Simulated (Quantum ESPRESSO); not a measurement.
# Simulated XPS, UPS and emission spectra of NbP, part 3 of 17

What would valence photoemission of NbP look like, and what sets its shape?

Quantum ESPRESSO 7.5; DFT, PBE, plane waves, ultrasoft GBRV pseudopotentials, scalar-relativistic (the session's first sound run).

So far. Step 2 (The base run: self-consistent run): The run ends at a pressure of -1.37 GPa, with forces up to 0.012 eV/Å.

## 4. Projected DOS and spectra

projwfc.x splits the states by atom and shell, which the spectra need, since each shell has its own cross section.

File projwfc.in:

```
&projwfc
  prefix = 'pes'
  outdir = './tmp'
  filpdos = 'pes'
  ngauss = 0
  degauss = 0.00735
  DeltaE = 0.05
  Emin = -15.07
  Emax = 26.93
/
```

Launch:

```bash
> OMP_NUM_THREADS=1 mpirun -n 4 projwfc.x -nk 4 -in projwfc.in > projwfc.out
```

What it wrote:

```text
[banner, memory and clock lines left out]
Program PROJWFC v.7.5 starts

          URL

     ./tmp/pes.save/

     IMPORTANT: XC functional enforced from input :
     Exchange-correlation= PBE
                           (   1   4   3   4   0   0   0)
     Any further DFT definition will be discarded
     Please, verify this is what you really want

     G-vector sticks info

     Check: negative core charge=   -0.000001

     Gaussian broadening (read from input): ngauss,degauss=   0    0.007350

     Calling projwave ....

  Problem Sizes
  natomwfc =           34
  nbnd     =           30
  nkstot   =          349
  npwx     =         1881
  nkb      =           72

     Atomic states used for projection
     (read from pseudopotential files):

     state #   1: atom   1 (Nb ), wfc  1 (l=0 m= 1)
     state #   2: atom   1 (Nb ), wfc  2 (l=1 m= 1)
     state #   3: atom   1 (Nb ), wfc  2 (l=1 m= 2)
     state #   4: atom   1 (Nb ), wfc  2 (l=1 m= 3)
     state #   5: atom   1 (Nb ), wfc  3 (l=2 m= 1)
     state #   6: atom   1 (Nb ), wfc  3 (l=2 m= 2)
     state #   7: atom   1 (Nb ), wfc  3 (l=2 m= 3)
     state #   8: atom   1 (Nb ), wfc  3 (l=2 m= 4)
     state #   9: atom   1 (Nb ), wfc  3 (l=2 m= 5)
     state #  10: atom   1 (Nb ), wfc  4 (l=0 m= 1)
     state #  11: atom   1 (Nb ), wfc  5 (l=1 m= 1)
     state #  12: atom   1 (Nb ), wfc  5 (l=1 m= 2)
     state #  13: atom   1 (Nb ), wfc  5 (l=1 m= 3)
     state #  14: atom   2 (Nb ), wfc  1 (l=0 m= 1)
     state #  15: atom   2 (Nb ), wfc  2 (l=1 m= 1)
     state #  16: atom   2 (Nb ), wfc  2 (l=1 m= 2)
     state #  17: atom   2 (Nb ), wfc  2 (l=1 m= 3)
     state #  18: atom   2 (Nb ), wfc  3 (l=2 m= 1)
     state #  19: atom   2 (Nb ), wfc  3 (l=2 m= 2)
     state #  20: atom   2 (Nb ), wfc  3 (l=2 m= 3)
     state #  21: atom   2 (Nb ), wfc  3 (l=2 m= 4)
     state #  22: atom   2 (Nb ), wfc  3 (l=2 m= 5)
     state #  23: atom   2 (Nb ), wfc  4 (l=0 m= 1)
     state #  24: atom   2 (Nb ), wfc  5 (l=1 m= 1)
     state #  25: atom   2 (Nb ), wfc  5 (l=1 m= 2)
     state #  26: atom   2 (Nb ), wfc  5 (l=1 m= 3)
     state #  27: atom   3 (P  ), wfc  1 (l=0 m= 1)
     state #  28: atom   3 (P  ), wfc  2 (l=1 m= 1)
     state #  29: atom   3 (P  ), wfc  2 (l=1 m= 2)
     state #  30: atom   3 (P  ), wfc  2 (l=1 m= 3)
     state #  31: atom   4 (P  ), wfc  1 (l=0 m= 1)
     state #  32: atom   4 (P  ), wfc  2 (l=1 m= 1)
     state #  33: atom   4 (P  ), wfc  2 (l=1 m= 2)
     state #  34: atom   4 (P  ), wfc  2 (l=1 m= 3)

 k =   0.0000000000  0.0000000000  0.0000000000
==== e(   1) =   -40.02407 eV ====
     psi = 0.478*[#   1]+0.478*[#  14]+0.020*[#  10]+0.020*[#  23]+0.002*[#  27]
          +0.002*[#  31]
    |psi|^2 = 1.000
==== e(   2) =   -39.98729 eV ====
     psi = 0.469*[#   1]+0.469*[#  14]+0.017*[#  28]+0.017*[#  32]+0.007*[#   5]
          +0.007*[#  18]+0.006*[#  10]+0.006*[#  23]
    |psi|^2 = 1.000
==== e(   3) =   -16.28885 eV ====
     psi = 0.476*[#   2]+0.476*[#  15]+0.017*[#  11]+0.017*[#  24]+0.004*[#  27]
          +0.004*[#  31]+0.003*[#  28]+0.003*[#  32]
    |psi|^2 = 1.000
==== e(   4) =   -16.09327 eV ====
     psi = 0.482*[#   3]+0.482*[#  17]+0.010*[#  12]+0.010*[#  26]+0.005*[#  29]
          +0.005*[#  34]+0.002*[#   4]+0.002*[#  16]
    |psi|^2 = 1.000
==== e(   5) =   -16.09327 eV ====
     psi = 0.482*[#   3]+0.482*[#  17]+0.010*[#  12]+0.010*[#  26]+0.005*[#  29]
          +0.005*[#  34]+0.002*[#   4]+0.002*[#  16]
    |psi|^2 = 1.000
==== e(   6) =   -15.95099 eV ====
     psi = 0.483*[#   4]+0.483*[#  16]+0.010*[#  13]+0.010*[#  25]+0.005*[#  30]
          +0.005*[#  33]+0.002*[#   3]+0.002*[#  17]
    |psi|^2 = 1.000
==== e(   7) =   -15.95099 eV ====
     psi = 0.483*[#   4]+0.483*[#  16]+0.010*[#  13]+0.010*[#  25]+0.005*[#  30]
          +0.005*[#  33]+0.002*[#   3]+0.002*[#  17]
    |psi|^2 = 1.000
==== e(   8) =   -15.90927 eV ====
     psi = 0.491*[#   2]+0.491*[#  15]+0.007*[#  11]+0.007*[#  24]+0.002*[#  28]
          +0.002*[#  32]
    |psi|^2 = 1.000
==== e(   9) =     2.21837 eV ====
     psi = 0.273*[#  10]+0.273*[#  23]+0.203*[#  27]+0.203*[#  31]+0.019*[#   1]
          +0.019*[#  14]+0.004*[#   8]+0.004*[#  21]+0.001*[#   5]+0.001*[#  18]

    |psi|^2 = 0.999
==== e(  10) =     4.61181 eV ====
     psi = 0.262*[#  27]+0.262*[#  31]+0.121*[#  11]+0.121*[#  24]+0.070*[#   5]
          +0.070*[#  18]+0.022*[#  10]+0.022*[#  23]+0.012*[#   2]+0.012*[#  15]
          +0.006*[#  28]+0.006*[#  32]+0.004*[#   8]+0.004*[#  21]+0.003*[#   1]
          +0.003*[#  14]
    |psi|^2 = 0.999
==== e(  11) =     8.77600 eV ====
     psi = 0.268*[#  28]+0.268*[#  32]+0.079*[#   5]+0.079*[#  18]+0.056*[#  11]
          +0.056*[#  24]+0.037*[#  10]+0.037*[#  23]+0.034*[#   8]+0.034*[#  21]
          +0.010*[#   1]+0.010*[#  14]+0.008*[#  27]+0.008*[#  31]+0.007*[#   2]
          +0.007*[#  15]
    |psi|^2 = 0.998
==== e(  12) =    11.91343 eV ====
     psi = 0.276*[#   8]+0.276*[#  21]+0.109*[#   5]+0.109*[#  18]+0.100*[#  28]
          +0.100*[#  32]+0.004*[#  11]+0.004*[#  24]+0.002*[#  10]+0.002*[#  23]

    |psi|^2 = 0.983
==== e(  13) =    12.69821 eV ====
     psi = 0.207*[#   6]+0.207*[#  20]+0.200*[#  30]+0.200*[#  33]+0.059*[#  29]
          +0.059*[#  34]+0.018*[#   7]+0.018*[#  19]+0.013*[#  13]+0.013*[#  25]
          +0.002*[#   4]+0.002*[#  16]
    |psi|^2 = 0.997
==== e(  14) =    12.69821 eV ====
     psi = 0.207*[#   6]+0.207*[#  20]+0.200*[#  30]+0.200*[#  33]+0.059*[#  29]
          +0.059*[#  34]+0.018*[#   7]+0.018*[#  19]+0.013*[#  13]+0.013*[#  25]
          +0.002*[#   4]+0.002*[#  16]
    |psi|^2 = 0.997
==== e(  15) =    12.80618 eV ====
     psi = 0.428*[#   8]+0.428*[#  21]+0.043*[#  11]+0.043*[#  24]+0.006*[#  28]
          +0.006*[#  32]+0.004*[#  10]+0.004*[#  23]+0.003*[#   2]+0.003*[#  15]
          +0.003*[#   5]+0.003*[#  18]
    |psi|^2 = 0.976
==== e(  16) =    13.22362 eV ====
     psi = 0.268*[#   5]+0.268*[#  18]+0.175*[#   8]+0.175*[#  21]+0.034*[#  28]
          +0.034*[#  32]+0.013*[#  10]+0.013*[#  23]+0.003*[#  11]+0.003*[#  24]
          +0.002*[#  27]+0.002*[#  31]
    |psi|^2 = 0.993
[...]
+0.070*[#  33]+0.027*[#   6]+0.027*[#  20]+0.017*[#  12]+0.017*[#  26]
          +0.002*[#   3]+0.002*[#  17]
[...]
+0.070*[#  33]+0.027*[#   6]+0.027*[#  20]+0.017*[#  12]+0.017*[#  26]
          +0.002*[#   3]+0.002*[#  17]
[...]
psi = 0.487*[#   9]+0.487*[#  22]
[...]
psi = 0.492*[#   9]+0.492*[#  22]
[...]
+0.068*[#  23]+0.022*[#  11]+0.022*[#  24]+0.004*[#  27]+0.004*[#  31]
          +0.001*[#   1]+0.001*[#  14]
[...]
+0.002*[#   8]+0.002*[#  21]
[...]
+0.005*[#   8]+0.005*[#  21]+0.001*[#   2]+0.001*[#  15]
[...]
+0.002*[#  10]+0.002*[#  23]+0.002*[#   2]+0.002*[#  15]
[...]
+0.001*[#  10]+0.001*[#  23]
[...]
k =   0.1158567239  0.1158567239  0.0000000000
[...]
+0.001*[#  27]+0.001*[#  31]
[...]
+0.001*[#  25]+0.001*[#  26]
[...]
+0.001*[#  10]+0.001*[#  23]
[...]
+0.001*[#  30]+0.001*[#  33]
[...]
+0.001*[#  10]+0.001*[#  23]
[...]
+0.005*[#  33]+0.002*[#   3]+0.002*[#  17]
[...]
+0.004*[#   8]+0.004*[#  21]+0.001*[#  30]+0.001*[#  33]
[...]
+0.001*[#  13]+0.001*[#  25]+0.001*[#  12]+0.001*[#  26]
[...]
+0.002*[#   7]+0.002*[#  19]+0.002*[#  12]+0.002*[#  26]
[...]
+0.002*[#   4]+0.002*[#  16]
[...]
+0.001*[#  16]
[...]
+0.003*[#  22]+0.003*[#  25]+0.002*[#  30]+0.002*[#  33]
[...]
+0.005*[#  11]+0.005*[#  24]+0.003*[#  27]+0.003*[#  31]
[...]
+0.006*[#  11]+0.006*[#  24]+0.001*[#  10]+0.001*[#  23]
[...]
+0.001*[#  22]
[...]
+0.001*[#  15]
[...]
k =   0.2317134479  0.2317134479  0.0000000000
[...]
+0.003*[#  25]+0.003*[#  26]+0.002*[#  29]+0.002*[#  34]
[...]
+0.002*[#  13]+0.002*[#  25]+0.001*[#  27]+0.001*[#  31]
[...]
+0.003*[#  28]+0.003*[#  32]+0.001*[#  30]+0.001*[#  33]
[...]
+0.001*[#  32]
[...]
+0.001*[#  19]+0.001*[#  22]+0.001*[#   4]+0.001*[#  16]
[...]
+0.002*[#  14]
[...]
+0.003*[#  25]+0.002*[#   3]+0.002*[#  17]
[...]
+0.001*[#  24]
[...]
+0.002*[#  10]+0.002*[#  23]+0.001*[#  12]+0.001*[#  26]
[...]
+0.003*[#  19]+0.001*[#  29]+0.001*[#  34]
[...]
+0.002*[#  20]
[...]
+0.006*[#  30]+0.006*[#  33]+0.003*[#  11]+0.003*[#  24]
[...]
+0.007*[#  31]+0.002*[#  28]+0.002*[#  32]
[...]
+0.005*[#   9]+0.005*[#  22]+0.003*[#  12]+0.003*[#  26]
[...]
+0.005*[#  28]+0.005*[#  32]+0.002*[#   7]+0.002*[#  19]
[...]
+0.001*[#   8]+0.001*[#  17]+0.001*[#  21]
[...]
k =   0.3475701718  0.3475701718  0.0000000000
[...]
+0.001*[#  21]
[...]
+0.001*[#  32]+0.001*[#  13]+0.001*[#  25]
[...]
+0.009*[#  17]+0.006*[#  11]+0.006*[#  24]
[...]
+0.002*[#  14]
[...]
+0.001*[#  17]+0.001*[#  12]+0.001*[#  26]
[...]
+0.005*[#  25]
[...]
+0.002*[#  25]
[...]
+0.001*[#  34]
[...]
k =   0.4634268958  0.4634268958  0.0000000000
[...]
k =   0.5792836197  0.5792836197  0.0000000000
[...]
k =   0.6951403436  0.6951403436  0.0000000000
[...]
k =   0.8109970676  0.8109970676  0.0000000000
[...]
psi = 0.479*[#   1]+0.479*[#  14]+0.017*[#  10]+0.017*[#  23]
[...]
k =  -0.9268537915 -0.9268537915  0.0000000000
[...]
+0.003*[#  27]+0.003*[#  31]
[...]
+0.003*[#  27]+0.003*[#  31]
[...]
+0.002*[#  13]+0.002*[#  25]+0.001*[#   9]+0.001*[#  22]
[...]
+0.002*[#  13]+0.002*[#  25]+0.001*[#   9]+0.001*[#  22]
[...]
[... cut ...]
  25]+0.005*[#  28]+0.005*[#  32]
          +0.004*[#  10]+0.004*[#  23]
[...]
+0.002*[#  11]+0.002*[#  24]+0.001*[#  28]+0.001*[#  32]
[...]
+0.004*[#   1]+0.004*[#  14]+0.001*[#   2]+0.001*[#  15]
[...]
+0.001*[#  13]+0.001*[#  22]+0.001*[#  25]
[...]
+0.001*[#  22]+0.001*[#   2]+0.001*[#  15]
[...]
+0.001*[#   2]+0.001*[#  15]
[...]
+0.002*[#  13]+0.002*[#  25]+0.002*[#   2]+0.002*[#  15]
[...]
+0.004*[#  10]+0.004*[#  23]+0.001*[#  28]+0.001*[#  32]
[...]
+0.001*[#  10]+0.001*[#  23]
[...]
+0.003*[#   7]+0.003*[#  19]+0.003*[#  13]+0.003*[#  25]
[...]
+0.003*[#  18]+0.002*[#   9]+0.002*[#  22]
[...]
+0.003*[#  21]+0.001*[#   2]+0.001*[#  15]
[...]
k =   0.0000000000  1.3902806873  0.0000000000
[...]
+0.003*[#  34]+0.001*[#   8]+0.001*[#  21]
[...]
+0.002*[#  28]+0.002*[#  29]+0.002*[#  32]+0.002*[#  34]
[...]
+0.002*[#  32]
[...]
+0.001*[#  34]
[...]
+0.002*[#  24]+0.001*[#   5]+0.001*[#  18]
[...]
+0.002*[#  33]
[...]
+0.008*[#  25]+0.002*[#  30]+0.002*[#  33]
[...]
+0.003*[#  33]+0.002*[#  12]+0.002*[#  26]
[...]
+0.002*[#  34]
[...]
+0.004*[#   1]+0.004*[#  14]
[...]
+0.002*[#  19]
[...]
==== e(  14) =    12.06143 eV ====
     psi = 0.183*[#   8]+0.183*[#  21]+0.144*[#  28]+0.144*[#  32]+0.081*[#  29]
[...]
+0.002*[#  15]
    |psi|^2 = 0.992
==== e(  15) =    12.29568 eV ====
     psi = 0.223*[#  30]+0.223*[#  33]+0.117*[#   6]+0.117*[#  20]+0.097*[#   9]
[...]
+0.002*[#  29]+0.002*[#  34]
    |psi|^2 = 0.998
==== e(  16) =    12.92053 eV ====
     psi = 0.235*[#  29]+0.235*[#  34]+0.197*[#   9]+0.197*[#  22]+0.038*[#   6]
[...]
+0.001*[#  17]
    |psi|^2 = 0.996
==== e(  17) =    13.42996 eV ====
     psi = 0.180*[#   8]+0.180*[#  21]+0.121*[#   5]+0.121*[#  18]+0.050*[#   7]
[...]
+0.001*[#  31]
    |psi|^2 = 0.983
==== e(  18) =    14.87214 eV ====
     psi = 0.314*[#   9]+0.314*[#  22]+0.098*[#   7]+0.098*[#  19]+0.065*[#   6]
          +0.065*[#  20]+0.006*[#  30]+0.006*[#  33]+0.002*[#  13]+0.002*[#  25]

    |psi|^2 = 0.971
==== e(  19) =    15.39382 eV ====
     psi = 0.193*[#   8]+0.193*[#  21]+0.094*[#  29]+0.094*[#  34]+0.078*[#   5]
          +0.078*[#  18]+0.047*[#  30]+0.047*[#  33]+0.036*[#   7]+0.036*[#  19]
          +0.012*[#  27]+0.012*[#  31]+0.010*[#  28]+0.010*[#  32]+0.009*[#   6]
          +0.009*[#  20]+0.008*[#  10]+0.008*[#  23]+0.003*[#  12]+0.003*[#  26]

    |psi|^2 = 0.981
==== e(  20) =    16.05807 eV ====
     psi = 0.194*[#   7]+0.194*[#  19]+0.101*[#   6]+0.101*[#  20]+0.079*[#   8]
          +0.079*[#  21]+0.046*[#  28]+0.046*[#  32]+0.024*[#   5]+0.024*[#  18]
          +0.020*[#  27]+0.020*[#  31]+0.008*[#  10]+0.008*[#  23]+0.005*[#  30]
          +0.005*[#  33]+0.002*[#  29]+0.002*[#  34]+0.002*[#  11]+0.002*[#  24]
          +0.001*[#  12]+0.001*[#  26]
    |psi|^2 = 0.969
==== e(  21) =    17.00913 eV ====
     psi = 0.286*[#   7]+0.286*[#  19]+0.191*[#   6]+0.191*[#  20]+0.011*[#   9]
          +0.011*[#  22]+0.004*[#  13]+0.004*[#  25]+0.001*[#  30]+0.001*[#  33]

    |psi|^2 = 0.987
==== e(  22) =
```

Run time: 3.3 s. Hardware: 4 MPI ranks of Arm Neoverse V2, shared host.

This step gave:

- zero of energy: Fermi level
- share of occupied states in no projected shell: 0.0062 of the occupied states in the window
- DOS at the Fermi level: 0.4729 states/eV/cell

The DOS has structure finer than the step of the table below, so its rows give means over 1 eV, whole bins alone (the curve runs from -14.4 to 7.02 eV). Peaks (eV: height): total -10.2: 5.02, -2.8: 4.83, 2.9: 4.74, 3.9: 4.28; Nb 4d -0.7: 3.31, 1.5: 2.26, 2.9: 3.3, 3.8: 2.39; P 3p -5.3: 2.18, -2.8: 2.4, 4.7: 1.11, 5.2: 0.696; P 3s -10.2: 3.01, 3.8: 0.611; Nb 5p -10.5: 0.966, -5.3: 0.268, -2.8: 0.269, -0.7: 0.390.

DOS against E, zero at the Fermi level; means over each step; values in states/eV/cell:

| E (eV) | total | Nb 4d | P 3p | P 3s | Nb 5p | Nb 5s |
| --- | --- | --- | --- | --- | --- | --- |
| -13 | 0.0328 | 3.8e-4 | 1.9e-4 | 0.0129 | 0.00333 | 0.0160 |
| -12 | 0.467 | 0.0141 | 0.00750 | 0.181 | 0.134 | 0.131 |
| -11 | 1.47 | 0.157 | 0.0221 | 0.674 | 0.481 | 0.137 |
| -10 | 2.03 | 0.489 | 0.0149 | 1.16 | 0.322 | 0.0353 |
| -9 | 0 | 0 | 0 | 0 | 0 | 0 |
| -8 | 0 | 0 | 0 | 0 | 0 | 0 |
| -7 | 1.4e-5 | 0 | 7.4e-6 | 0 | 1.1e-6 | 2.3e-6 |
| -6 | 1.00 | 0.281 | 0.527 | 0.0183 | 0.0684 | 0.106 |
| -5 | 2.49 | 0.891 | 1.27 | 0.0473 | 0.151 | 0.127 |
| -4 | 2.51 | 0.905 | 1.30 | 0.0636 | 0.161 | 0.0716 |
| -3 | 3.63 | 1.56 | 1.77 | 0.0351 | 0.194 | 0.0516 |
| -2 | 2.49 | 1.33 | 0.984 | 0.0105 | 0.119 | 0.0199 |
| -1 | 3.12 | 2.40 | 0.351 | 0.0112 | 0.264 | 0.0561 |
| 0 | 1.33 | 1.06 | 0.149 | 0.00598 | 0.0796 | 0.0116 |
| 1 | 2.05 | 1.73 | 0.188 | 0.0151 | 0.0558 | 0.00943 |
| 2 | 2.53 | 1.95 | 0.328 | 0.0754 | 0.0762 | 0.0319 |
| 3 | 3.91 | 2.71 | 0.644 | 0.221 | 0.127 | 0.100 |
| 4 | 3.52 | 1.88 | 0.801 | 0.406 | 0.147 | 0.148 |
| 5 | 2.03 | 0.910 | 0.714 | 0.0791 | 0.0996 | 0.131 |
| 6 | 1.68 | 0.551 | 0.542 | 0.0426 | 0.113 | 0.279 |

This run's widths, added to any smearing of the DOS itself: Gaussian 0.2 eV, Lorentzian 0.2 eV plus 0.05 an eV of depth. Intensity against binding energy, zero at the Fermi level; values in % of the maximum within 13 eV:

| binding energy (eV) | 21.2 eV | 150 eV | 900 eV | 1486.7 eV | 5414.7 eV |
| --- | --- | --- | --- | --- | --- |
| -1 | 2.22 | 2.27 | 2.40 | 2.41 | 1.53 |
| 0 | 17.7 | 15.1 | 18.0 | 18.0 | 10.6 |
| 1 | 86.2 | 69.5 | 86.5 | 86.4 | 50.7 |
| 2 | 53.8 | 63.8 | 59.1 | 58.3 | 33.8 |
| 3 | 61.6 | 90.2 | 72.6 | 71.5 | 43.4 |
| 4 | 39.2 | 64.7 | 49.2 | 48.9 | 33.0 |
| 5 | 35.5 | 59.3 | 44.9 | 44.8 | 31.3 |
| 6 | 14.2 | 26.9 | 19.4 | 19.6 | 15.8 |
| 7 | 2.52 | 4.65 | 3.75 | 3.99 | 3.78 |
| 8 | 1.55 | 3.23 | 2.99 | 3.46 | 4.21 |
| 9 | 2.27 | 5.64 | 5.84 | 7.18 | 10.1 |
| 10 | 14.0 | 36.6 | 39.6 | 49.6 | 72.5 |
| 11 | 7.10 | 26.0 | 27.6 | 35.7 | 56.7 |
| 12 | - | 9.13 | 9.56 | 12.7 | 22.1 |
| 13 | - | 2.78 | 2.89 | 3.76 | 6.34 |
| 14 | - | 1.21 | 1.24 | 1.56 | 2.41 |

Maxima picked by a test of local sharpness, so broad peaks and shoulders can be missing; peaks within 0.45 eV of a curve's cut are left out. Valence peaks, by row:

| photon energy (eV) | binding energy (eV) | height (% of the maximum within 13 eV) | main shell | its share (%) |
| --- | --- | --- | --- | --- |
| 21.2 | 10.25 | 18.17 | Nb 4d | 94.67 |
| 21.2 | 5.202 | 39.31 | Nb 4d | 89.55 |
| 21.2 | 2.452 | 71.37 | Nb 4d | 92.72 |
| 21.2 | 0.7015 | 100 | Nb 4d | 98.61 |
| 150 | 10.3 | 49.56 | P 3s | 73.12 |
| 150 | 5.202 | 66.14 | P 3p | 60.53 |
| 150 | 2.702 | 100 | P 3p | 55.21 |
| 150 | 0.7015 | 79.36 | Nb 4d | 83.54 |
| 900 | 10.3 | 53.61 | P 3s | 65.7 |
| 900 | 5.202 | 49.76 | Nb 4d | 67.73 |
| 900 | 2.552 | 81.97 | Nb 4d | 76.71 |
| 900 | 0.7015 | 100 | Nb 4d | 94.4 |
| 1487 | 10.3 | 67.51 | P 3s | 71.58 |
| 1487 | 5.202 | 49.61 | Nb 4d | 67.6 |
| 1487 | 2.552 | 80.55 | Nb 4d | 77.67 |
| 1487 | 0.7015 | 100 | Nb 4d | 93.93 |
| 5415 | 10.35 | 100 | P 3s | 84.86 |
| 5415 | 5.202 | 34.78 | Nb 4d | 52.08 |
| 5415 | 2.702 | 47.58 | Nb 4d | 69.78 |
| 5415 | 0.7015 | 58.57 | Nb 4d | 86.62 |

The intensity has structure finer than the step of the table below, so its rows give means over 1 eV, whole bins alone (the curve runs from -14.4 to 1.42 eV). Peaks (eV: height): Nb L-beta2 -1.2: 99.9; P K-beta -2.8: 99.9; P K-beta, E along x -2.9: 94.0; P K-beta, E along y -2.9: 94.0; P K-beta, E along z -2.7: 113.

Shapes are the site's partial DOS without matrix elements, which overweights lines from ligand s bands. Table of intensity by emission energy less the core level's binding energy, zero at the Fermi level; means over each step; values in % of the unpolarised maximum:

| emission energy less the core level's binding energy (eV) | Nb L-beta2 | P K-beta | P K-beta, E along x | P K-beta, E along y | P K-beta, E along z | P L2,3 |
| --- | --- | --- | --- | --- | --- | --- |
| -13 | 4.22 | 0.750 | 0.747 | 0.747 | 0.755 | 5.08 |
| -12 | 7.44 | 1.25 | 1.22 | 1.22 | 1.31 | 18.5 |
| -11 | 13.6 | 1.96 | 1.88 | 1.88 | 2.13 | 57.6 |
| -10 | 16.0 | 2.12 | 2.07 | 2.07 | 2.23 | 68.5 |
| -9 | 11.6 | 2.31 | 2.35 | 2.35 | 2.24 | 9.42 |
| -8 | 11.1 | 3.82 | 3.93 | 3.93 | 3.61 | 2.69 |
| -7 | 16.8 | 9.66 | 10.0 | 10.0 | 8.97 | 1.47 |
| -6 | 32.4 | 38.4 | 39.4 | 39.4 | 36.5 | 2.38 |
| -5 | 51.1 | 67.4 | 71.8 | 71.8 | 58.7 | 4.18 |
| -4 | 67.6 | 77.6 | 82.2 | 82.2 | 68.4 | 5.17 |
| -3 | 87.3 | 95.6 | 91.6 | 91.6 | 104 | 3.33 |
| -2 | 95.6 | 63.9 | 58.0 | 58.0 | 75.7 | 1.28 |
| -1 | 96.9 | 27.6 | 29.4 | 29.4 | 24.1 | 1.11 |
| 0 | 60.8 | 11.6 | 11.8 | 11.8 | 11.1 | 0.466 |

Shapes are the site's partial DOS without matrix elements, which overweights lines from ligand s bands. Emission peaks, by row:

| line | energy (eV) | height (%) |
| --- | --- | --- |
| Nb L-beta2 | -10.3 | 17.06 |
| Nb L-beta2 | -1.152 | 100 |
| P K-beta | -5.152 | 69.89 |
| P K-beta | -2.802 | 100 |
| P K-beta, E along x | -5.102 | 73.98 |
| P K-beta, E along x | -2.902 | 94 |
| P K-beta, E along y | -5.102 | 73.98 |
| P K-beta, E along y | -2.902 | 94 |
| P K-beta, E along z | -5.202 | 62.37 |
| P K-beta, E along z | -2.702 | 113.1 |
| P L2,3 | -10.35 | 100 |
| P L2,3 | -3.802 | 5.516 |

[end of part 3 of 17]

[Logs are printed without paths, hosts, clocks, repeated set-up lines and the standing remarks that a program may print on its own settings, such as how far it seeks lower states.]

[Hosts, paths, dates, database ids (printed as entryN), source tags and the programs' standing remarks are cut or masked in the printed files.]

[Maps of the electrostatic potential energy from the unnamed code leave out the sawtooth potential of an applied field or a dipole correction, so their vacuum need not be flat; work functions include it.]

[Peak lists hold at most the 14 tallest peaks of each spectrum; further lines can be left out.]
